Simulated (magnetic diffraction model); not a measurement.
# Solving a magnetic structure from powder neutron data: TbLu2Cu4Sn4

Space group P-1 (no. 2), a = 4.3840 Å, b = 6.9870 Å, c = 8.3089 Å, α = 114.06°, β = 104.94°, γ = 90.37°.

```csv
site,atom,x,y,z
2i,Lu,0.1303,0.6344,0.2613
1a,Tb,0,0,0
2i,Sn,0.2275,0.2191,0.4351
2i,Sn,0.5091,0.7054,0.0066
2i,Cu,0.3268,0.6430,0.6579
2i,Cu,0.6603,0.9794,0.3313
```

This is a made-up structure (elements placed in a structure type, unrelaxed), so the numbers test the method and describe no known phase.

Only Tb is taken to order (form factors of Tb3+); orders and moment sizes are assumed, and not adapted to the symmetry. Radiation: neutrons of λ = 2.36 Å, 5° to 45°; isotropic B of 0.33 Å² (Lu), 0.27 Å² (Tb), 0.28 Å² (Sn) and 0.47 Å² (Cu). Simulated constant-wavelength pattern: nuclear and magnetic terms add, the magnetic one as |2.695 fm × Σ f S⊥ exp(2πi Q·r) exp(−B s²)|², summed over all Q at one angle with the factor 1/(sin²θ cos θ). For collinear order S is the moment m, which repeats by lattice and centring translations R with the sign exp(−2πi k·R). Free-ion form factors, Sears's scattering lengths of 1992, no absorption; a label names one of the reflections at its angle. The strongest nuclear line in the range is 100, and lines under 0.2 are left out.

Above the ordering temperature:

```csv
2θ (°),index,I
18.68,(0 0 1),100.0
21.49,(0 1 0),6.2
21.71,(0 1 -1),4.7
32.62,(1 0 0),35.8
32.69,(1 0 -1),21.4
34.25,(0 1 1),1.3
34.68,(0 1 -2),18.7
36.94,(1 -1 0),3.6
37.17,(1 1 -1),2.6
39.49,(0 2 -1),2.2
41.64,(-1 1 1),16.2
41.73,(1 1 0),7.3
41.77,(1 -1 1),18.3
42.09,(1 1 -2),15.3
42.47,(1 0 1),17.9
42.64,(1 0 -2),12.4
43.79,(0 2 0),6.7
44.25,(0 2 -2),3.3
```

Below it (cell unchanged):

```
2θ (°)      I
 10.70  846.1
 17.14   31.6
 18.68  100.0
 21.49    6.2
 21.71    4.7
 25.27   84.4
 29.80   71.4
 32.48   85.2
 32.62   35.8
 32.69   21.4
 33.06   61.7
 33.22   81.2
 34.25    1.3
 34.59    6.9
 34.68   18.7
 35.73   69.3
 35.74   54.5
 36.94    3.6
 37.17    2.6
 38.12   14.9
 39.49    2.2
 40.62   17.5
 40.86   43.1
 41.64   16.2
 41.73    7.3
 41.77   18.3
 42.09   15.3
 42.47   17.9
 42.64   12.4
 43.48   38.4
 43.75   44.3
 43.79    6.7
 43.89   18.8
 44.25    3.3
 44.44   36.8
```

**Question.** Find the propagation vector, then choose among these models:
A. collinear moments along [100], 5.4 μB on Tb
B. collinear moments along [101], 5.4 μB on Tb
C. collinear moments along [001], 5.4 μB on Tb

The new lines index as (0 1/2 0) at 10.70°, (0 1/2 -1) at 17.14°, (0 1/2 1) at 25.27° and (0 3/2 -1) at 29.80°, that is as H ± k with k = (0 1/2 0). Half indices mean that the moments reverse under translations with k·R a half-integer, and the magnetic cell has twice the primitive volume.

Magnetic intensity, observed (below minus above) and for each model:

| 2θ (°) | index | observed | A | B | C |
| --- | --- | --- | --- | --- | --- |
| 17.14 | (0 1/2 -1) | 31.6 | 324.7 | 31.6 | 29.8 |
| 25.27 | (0 1/2 1) | 84.4 | 145.3 | 84.4 | 84.0 |
| 33.06 | (1 -1/2 0) | 61.7 | 8.6 | 61.7 | 82.0 |
| 33.22 | (1 1/2 -1) | 81.2 | 9.2 | 81.2 | 61.1 |
| 34.59 | (0 1/2 -2) | 6.9 | 74.4 | 6.9 | 6.5 |
| 35.73 | (-1 1/2 1) | 69.3 | 15.9 | 69.3 | 54.5 |
| 35.74 | (1 1/2 0) | 54.5 | 16.0 | 54.5 | 69.3 |
| 38.12 | (0 3/2 -2) | 14.9 | 60.2 | 14.9 | 14.7 |

Model B matches.

The structure used: k = (0 1/2 0), collinear moments along [101], 5.4 μB on Tb.

[Logs are printed without paths, hosts, clocks, repeated set-up lines and the standing remarks that a program may print on its own settings, such as how far it seeks lower states.]
